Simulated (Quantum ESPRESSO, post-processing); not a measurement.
# 1T-HfS2, 2 layers, AA stacking: a series in biaxial strain, part 7 of 7

Wanted: a table for 1T-HfS2, 2 layers, AA stacking against biaxial strain, and what can be fitted to it.

Quantum ESPRESSO 7.5; plane-wave DFT, PBE, GBRV ultrasoft pseudopotentials.

So far. Step 9 (Relaxation with pw.x, 3 %): The relaxation lowers the energy by 9 meV an atom.

### 11. Relaxing the ions, 4 % (continued)

Level of this step: plane-wave DFT, PBE-D3(BJ), GBRV ultrasoft pseudopotentials (Quantum ESPRESSO).

Step by step:

| step | energy less that of the first step (eV) | largest force (eV/Å) |
| --- | --- | --- |
| 1 | 0.0000 | 0.6989 |
| 2 | -0.0359 | 0.5546 |
| 3 | -0.0654 | 0.3940 |
| 4 | -0.0902 | 0.1505 |
| 5 | -0.0940 | 0.0141 |
| 6 | -0.0940 | 0.0125 |
| 7 | -0.0940 | 0.0126 |
| 8 | -0.0941 | 0.0136 |
| 9 | -0.0941 | 0.0147 |
| 10 | -0.0942 | 0.0157 |
| 11 | -0.0944 | 0.0168 |
| 12 | -0.0946 | 0.0178 |
| 13 | -0.0949 | 0.0184 |
| 14 | -0.0953 | 0.0187 |
| 15 | -0.0957 | 0.0176 |
| 16 | -0.0961 | 0.0133 |
| 17 | -0.0961 | 0.0086 |
| 18 | -0.0961 | 0.0057 |

The atoms that moved most (Å):

| atom | dx | dy | dz | length |
| --- | --- | --- | --- | --- |
| S1 | 0.000 | 0.000 | 0.119 | 0.119 |
| S6 | 0.000 | 0.000 | -0.119 | 0.119 |
| Hf5 | 0.000 | 0.000 | -0.051 | 0.051 |
| Hf2 | 0.000 | 0.000 | 0.051 | 0.051 |
| S4 | 0.000 | 0.000 | 0.016 | 0.016 |
| S3 | 0.000 | 0.000 | -0.016 | 0.016 |

The relaxed structure:

```xyz
6
Lattice="3.7612 0.0000 0.0000 -1.8806 3.2573 0.0000 0.0000 0.0000 24.6243" Properties=species:S:1:pos:R:3
S     1.8806    1.0858    8.0724
Hf    0.0000    0.0000    9.4585
S     0.0000    2.1715   10.8416
S     1.8806    1.0858   13.7828
Hf    0.0000    0.0000   15.1659
S     0.0000    2.1715   16.5519
```

The relaxation lowers the energy by 16 meV an atom.

This step gave:

```
free energy  : -5648.0397 eV
Fermi energy : 0.3774 eV
```

### 12. SCF with pw.x, 4 %

Level of this step: plane-wave DFT, PBE, GBRV ultrasoft pseudopotentials (Quantum ESPRESSO 7.5).

File m8.scf.in:

```
&control
  prefix = 'm8.scf'
  outdir = './out'
  pseudo_dir = './pseudo'
  calculation = 'scf'
  tprnfor = .true.
/
&system
  ibrav = 0
  nat = 6
  ntyp = 2
  ecutwfc = 40
  ecutrho = 200
  occupations = 'smearing'
  smearing = 'fd'
  degauss = 0.002
  nbnd = 28
/
&electrons
  conv_thr = 1e-09
  mixing_beta = 0.4
  electron_maxstep = 120
  mixing_mode = 'plain'
/
ATOMIC_SPECIES
  S   32.0600  s_pbe_v1.4.uspp.F.UPF
  Hf  178.4900  hf_pbe_v1.uspp.F.UPF
CELL_PARAMETERS angstrom
  3.76118528136000 0.00000000000000 0.00000000000000
  -1.88059264120000 3.25728200200000 0.00000000000000
  0.00000000000000 0.00000000000000 24.62431838100000
ATOMIC_POSITIONS crystal
  S   0.666666666700 0.333333333300 0.327822813500
  Hf  0.000000000000 0.000000000000 0.384110159500
  S   0.333333333300 0.666666666700 0.440278215700
  S   0.666666666700 0.333333333300 0.559721784300
  Hf  0.000000000000 0.000000000000 0.615889840500
  S   0.333333333300 0.666666666700 0.672177186500
K_POINTS automatic
  12 12 1 0 0 0
```

On the command line:

```sh
$ OMP_NUM_THREADS=1 mpirun -n 4 pw.x -nk 4 -in m8.scf.in > m8.scf.out
```

Log:

```text
[banner, memory and clock lines left out]
Program PWSCF v.7.5 starts
[...]
Message from routine setup:
[...]
number of electrons       =        48.00
     number of Kohn-Sham states=           28
     kinetic-energy cutoff     =      40.0000  Ry
     charge density cutoff     =     200.0000  Ry
[...]
number of k points=    19  Fermi-Dirac smearing, width (Ry)=  0.0020
[...]
Dense  grid:    97013 G-vectors     FFT dimensions: (  32,  32, 216)
[...]
negative rho (up, down):  2.237E-01 0.000E+00
     Starting wfcs are   42 randomized atomic wfcs
[...]
negative rho (up, down):  2.156E-01 0.000E+00
[...]
estimated scf accuracy    <       2.33042764 Ry
[...]
negative rho (up, down):  2.147E-01 0.000E+00
[...]
estimated scf accuracy    <       0.41222498 Ry
[...]
negative rho (up, down):  2.162E-01 0.000E+00
[...]
estimated scf accuracy    <       0.03928163 Ry
[...]
negative rho (up, down):  2.173E-01 0.000E+00
[...]
estimated scf accuracy    <       0.01889400 Ry
[...]
negative rho (up, down):  2.176E-01 0.000E+00
[...]
estimated scf accuracy    <       0.01351183 Ry
[...]
negative rho (up, down):  2.176E-01 0.000E+00
[...]
estimated scf accuracy    <       0.00537322 Ry
[...]
negative rho (up, down):  2.181E-01 0.000E+00
[...]
estimated scf accuracy    <       0.00110249 Ry
[...]
negative rho (up, down):  2.181E-01 0.000E+00
[...]
estimated scf accuracy    <       0.00004311 Ry
[...]
negative rho (up, down):  2.181E-01 0.000E+00
[...]
estimated scf accuracy    <       0.00000459 Ry
[...]
negative rho (up, down):  2.181E-01 0.000E+00
[...]
estimated scf accuracy    <       0.00000028 Ry
[...]
negative rho (up, down):  2.181E-01 0.000E+00
[...]
estimated scf accuracy    <       0.00000019 Ry
[...]
negative rho (up, down):  2.181E-01 0.000E+00
[...]
estimated scf accuracy    <       0.00000011 Ry
[...]
negative rho (up, down):  2.181E-01 0.000E+00
[...]
estimated scf accuracy    <       0.00000002 Ry
[...]
negative rho (up, down):  2.181E-01 0.000E+00
[...]
estimated scf accuracy    <       0.00000001 Ry
[...]
negative rho (up, down):  2.181E-01 0.000E+00
[...]
estimated scf accuracy    <          1.0E-09 Ry
[...]
negative rho (up, down):  2.181E-01 0.000E+00
[...]
the Fermi energy is     0.4440 ev
!    total energy              =    -415.01006540 Ry
     estimated scf accuracy    <          3.9E-10 Ry
     smearing contrib. (-TS)   =      -0.00000000 Ry
     internal energy E=F+TS    =    -415.01006540 Ry
[...]
one-electron contribution =   -1760.14422816 Ry
     hartree contribution      =     882.35636342 Ry
     xc contribution           =    -185.15712754 Ry
     ewald contribution        =     647.93492688 Ry
     convergence has been achieved in  16 iterations
     negative rho (up, down):  2.181E-01 0.000E+00
[...]
Total force =     0.006017     Total SCF correction =     0.000056
[...]
```

The job ended after 60 s (4 MPI ranks of Arm Neoverse V1, shared host; peak memory 1.1 GiB; 4 min of CPU time).

Read from the output:

* free energy: -5646.4996 eV
* Fermi energy: 0.444 eV
* valence top, on the run's zero: -0.3944 eV
* conduction bottom, on the run's zero: 1.144 eV
* gap by band count: 1.538 eV

### 13. The series side by side

The series in one table, energies over the lowest:

| biaxial strain | energy (eV) | gap along the path (eV) | upper vacuum level over the valence top of the mesh (eV) | lower vacuum level over that top (eV) |
| --- | --- | --- | --- | --- |
| -4 % | 0.2346 | 0.5849 | 5.994 | 5.994 |
| -3 % | 0.1277 | 0.7487 | 6.098 | 6.098 |
| -2 % | 0.0551 | 0.9051 | 6.195 | 6.195 |
| -1 % | 0.0124 | 1.051 | 6.285 | 6.285 |
| 0 % | 0.0000 | 1.188 | 6.365 | 6.365 |
| 1 % | 0.0151 | 1.317 | 6.44 | 6.44 |
| 2 % | 0.0565 | 1.437 | 6.507 | 6.507 |
| 3 % | 0.1212 | 1.516 | 6.534 | 6.534 |
| 4 % | 0.2087 | 1.538 | 6.501 | 6.501 |

### 14. Worked from the printed numbers

A parabola through the energies within ±2 % has E = 139.66 eV × ε² +0.055 eV × ε; for the curvature, over A = 11.327 Å² this is 139.66 × 1/11.327 × 16.02 = 198 N/m.

### 15. What came out

| Property | Result |
| --- | --- |
| C11 + C12 | 198 N/m |
| gap along the path, at -4 % and at 4 % | 0.58, 1.54 eV |
| upper vacuum level over the valence top of the mesh, at -4 % and at 4 % | 5.99, 6.50 eV |
| lower vacuum level over that top, at -4 % and at 4 % | 5.99, 6.50 eV |

What this shows: The series holds 9 members; C11 + C12: 198 N/m (PBE, GBRV ultrasoft; energies at PBE-D3(BJ), GBRV ultrasoft). The energy is lowest near zero strain. From -4 % to 4 % the gap along the path rises from 0.58 to 1.54 eV. From -4 % to 4 % the upper vacuum level over the valence top of the mesh goes from 5.99 to 6.50 eV by way of 6.53 at 3 %. From -4 % to 4 % the lower vacuum level over that top goes from 5.99 to 6.50 eV by way of 6.53 at 3 %. Semilocal gaps are too small; the 1×1 cell can't ripple over many cells under compression as a free sheet would. No spin-orbit coupling.

[Logs are printed without paths, hosts, clocks, repeated set-up lines and the standing remarks that a program may print on its own settings, such as how far it seeks lower states.]

[Hosts, paths, dates, database ids (printed as entryN), source tags and the programs' standing remarks are cut or masked in the printed files.]

[Maps of the electrostatic potential energy from the unnamed code leave out the sawtooth potential of an applied field or a dipole correction, so their vacuum need not be flat; planar profiles and work functions include it.]
